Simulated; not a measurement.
## 1 ML Ni on Pt(001), 2 substrate layers: parallel and opposed starts

Does 1 ML Ni on Pt(001), 2 substrate layers prefer parallel or opposed moments?

Calculated with an electronic-structure code; PBE; plane-wave spin-polarised DFT, collinear, PAW, self-consistent single point; PAW set soft_1.

This is a report of a sequence of runs, with most program output left out.

## 1. The starting structure

The cell holds 3 atoms: 2 Pt and 1 Ni. Its edges and angles: a = 2.773 Å, b = 2.773 Å, c = 17.708 Å, α = 90.0°, β = 90.0°, γ = 90.0°. pseudomorphic film on the measured substrate lattice, hard-sphere layer spacings, unrelaxed, 14 A of vacuum. Vacuum lies along c.

## 2. Start 1: ferro +

The first start has every moment pointing the same way.

File input.yaml:

```yaml
crystal:
  lattice:
    - [2.773131, 0.0, 0.0]
    - [0.0, 2.773131, 0.0]
    - [0.0, 0.0, 17.708389]
  atoms:
    - { symbol: Pt, position: [0.0, 0.0, 0.395293] }
    - { symbol: Pt, position: [0.5, 0.5, 0.506026] }
    - { symbol: Ni, position: [0.0, 0.0, 0.604707], spin: 1.0 }
magnetization:
  spin_polarized: true
kpoints:
  mp_grid: { grid: [16, 16, 1] }
hamiltonian:
  xc: pbe
  pseudopotentials: { kind: paw, paw: { folder: soft_1 } }
scf:
  occupations: { method: fermi_dirac, width: 0.1 }
  lower_state_search: "off"
checkpoint:
  write: ground.run
  compress: false
  write_wavefunctions: false
  write_every: 100000
```

Run with:

```bash
$ dft run input.yaml --threads 4 --pin off --max-ram 8192MiB --backend cpu --events-out ev --progress --plain --runs-dir out
```

It took 14 s on 4 threads of Arm Neoverse V2, shared host; peak memory 0.56 GiB.

Site moment by atom:

```csv
atom,site moment (μB)
Pt1,0.158
Pt2,0.271
Ni3,0.884
```

The run ends ferromagnetic, with moments up to 0.884 μB.

## 3. Order 2, typed as antiferro q=(1/2,1/2,0) +−

Wavevectors q are in fractions of the reciprocal vectors of the first cell as typed.

Now an order with opposed moments, at the same cutoff and smearing.

This order needs a doubled cell of 6 atoms.

input.yaml, the sections that differ from step 2:

```yaml
crystal:
  lattice:
    - [5.546262, 0.0, 0.0]
    - [2.773131, 2.773131, 0.0]
    - [0.0, 0.0, 17.708389]
  atoms:
    - { symbol: Pt, position: [0.0, 0.0, 0.395293] }
    - { symbol: Pt, position: [0.5, 0.0, 0.395293] }
    - { symbol: Pt, position: [0.0, 0.5, 0.506026] }
    - { symbol: Pt, position: [0.5, 0.5, 0.506026] }
    - { symbol: Ni, position: [0.0, 0.0, 0.604707], spin: 1.0 }
    - { symbol: Ni, position: [0.5, 0.0, 0.604707], spin: -1.0 }
kpoints:
  mp_grid: { grid: [8, 16, 1] }
# magnetization, hamiltonian, scf, checkpoint: as in step 2
```

Run time: 22 s. Hardware: 4 threads; peak memory 0.95 GiB.

Site moment by atom:

```csv
atom,site moment (μB)
Pt1,0.015
Pt2,-0.015
Pt3,0.000
Pt4,0.000
Ni5,0.242
Ni6,-0.242
```

The run ends antiferromagnetic, with moments up to 0.242 μB, 18.1 meV an atom above the first run in free energy.

## 4. Start 3: antiferro q=(0,1/2,0) +−

A self-consistent run from these starting moments shows which magnetic state they lead to.

This order needs a doubled cell of 6 atoms.

This run holds the same structure in another cell (a 5.546 → 2.773 Å, b 3.922 → 5.546 Å, γ 45.0 → 90.0°).

input.yaml, the sections that differ from step 3:

```yaml
crystal:
  lattice:
    - [2.773131, 0.0, 0.0]
    - [0.0, 5.546262, 0.0]
    - [0.0, 0.0, 17.708389]
  atoms:
    - { symbol: Pt, position: [0.0, 0.0, 0.395293] }
    - { symbol: Pt, position: [0.0, 0.5, 0.395293] }
    - { symbol: Pt, position: [0.5, 0.25, 0.506026] }
    - { symbol: Pt, position: [0.5, 0.75, 0.506026] }
    - { symbol: Ni, position: [0.0, 0.0, 0.604707], spin: 1.0 }
    - { symbol: Ni, position: [0.0, 0.5, 0.604707], spin: -1.0 }
kpoints:
  mp_grid: { grid: [16, 8, 1] }
# magnetization, hamiltonian, scf, checkpoint: as in step 3
```

Wall time 28 s (4 threads); peak memory 1.2 GiB.

Site moment by atom:

| atom | site moment (μB) |
| --- | --- |
| Pt1 | -0.061 |
| Pt2 | 0.061 |
| Pt3 | 0.000 |
| Pt4 | 0.000 |
| Ni5 | 0.584 |
| Ni6 | -0.584 |

The run ends antiferromagnetic, with moments up to 0.584 μB, 15.1 meV an atom above the first run in free energy.

## 5. Energies of the orders

Lowest of the starts tried; no proof of the ground state. Ranking, by row:

```
               typed order        final state  order kept  energy over the lowest (meV an atom)  energy (meV a magnetic atom)  largest moment (μB)  net moment (μB a cell)  atoms
                   ferro +      ferromagnetic         yes                                     0                             0                0.884                   1.277      3
  antiferro q=(0,1/2,0) +-  antiferromagnetic         yes                                 15.14                         45.43                0.584                       0      6
antiferro q=(1/2,1/2,0) +-  antiferromagnetic         yes                                 18.08                         54.25                0.242                       0      6
```

## 6. Do the couplings give these energies?

Couplings from a run on the lowest state (constrained moments), the nearest shells, then any above a tenth of the largest J:

```
 pair  distance (Å)  mean J (meV)  range within the shell (meV)
Ni–Ni          2.77          12.0                             0
Ni–Ni          3.92          1.72                             0
Ni–Ni          5.55         0.234                             0
Ni–Ni          6.20        -0.218                             0
Ni–Ni          7.84        0.0952                             0
```

With E = −Σ J e·e over ordered pairs, summed pair by pair out to 8.32 Å, the orders cost (meV a magnetic atom):

```csv
typed order,self-consistent,from the couplings
ferro +,0.0,0.0
"antiferro q=(0,1/2,0) +-",45.4,59.1
"antiferro q=(1/2,1/2,0) +-",54.3,90.7
```

## 7. Outcome

```json
{
  "lowest state found": "ferromagnetic (typed ferro +)",
  "largest site moment in that state": "0.884 μB",
  "net moment a cell in that state": "1.28 μB",
  "next state": "antiferromagnetic, 45.4 meV a magnetic atom higher"
}
```

**Reading.** Of the runs that finished, the ferromagnetic state from the start «ferro +» lies lowest, with moments up to 0.884 μB, 45 meV a magnetic atom below the next, an antiferromagnetic state. The couplings rank the orders as the self-consistent runs do; the largest miss is 36.5 meV, on an order at 54.3 meV. These are free energies at a smearing of 0.1 eV; extrapolated to zero width the step to the next state is 66.5 meV a magnetic atom.

**Limits.** Only free energies at a smearing of 0.1 eV are compared; with states at the Fermi level the differences shift at zero width. Only 3 distinct end states were reached, which is no proof of the ground state: further patterns and wavevectors are not in the ranking. The program's own search for lower states was off in the run that this rests on.

[Logs and program files are shortened in this print: banners, set-up blocks, solver, clock and traceback lines can be left out without a mark of their own.]

[Logs are printed without paths, hosts, clocks, repeated set-up lines and the standing remarks that a program may print on its own settings, such as how far it seeks lower states.]

[Hosts, paths, dates, database ids (printed as entryN), source tags and the programs' standing remarks are cut or masked in the printed files.]

[Where a cell is said to come from a database of computed structures, the database is the Materials Project.]
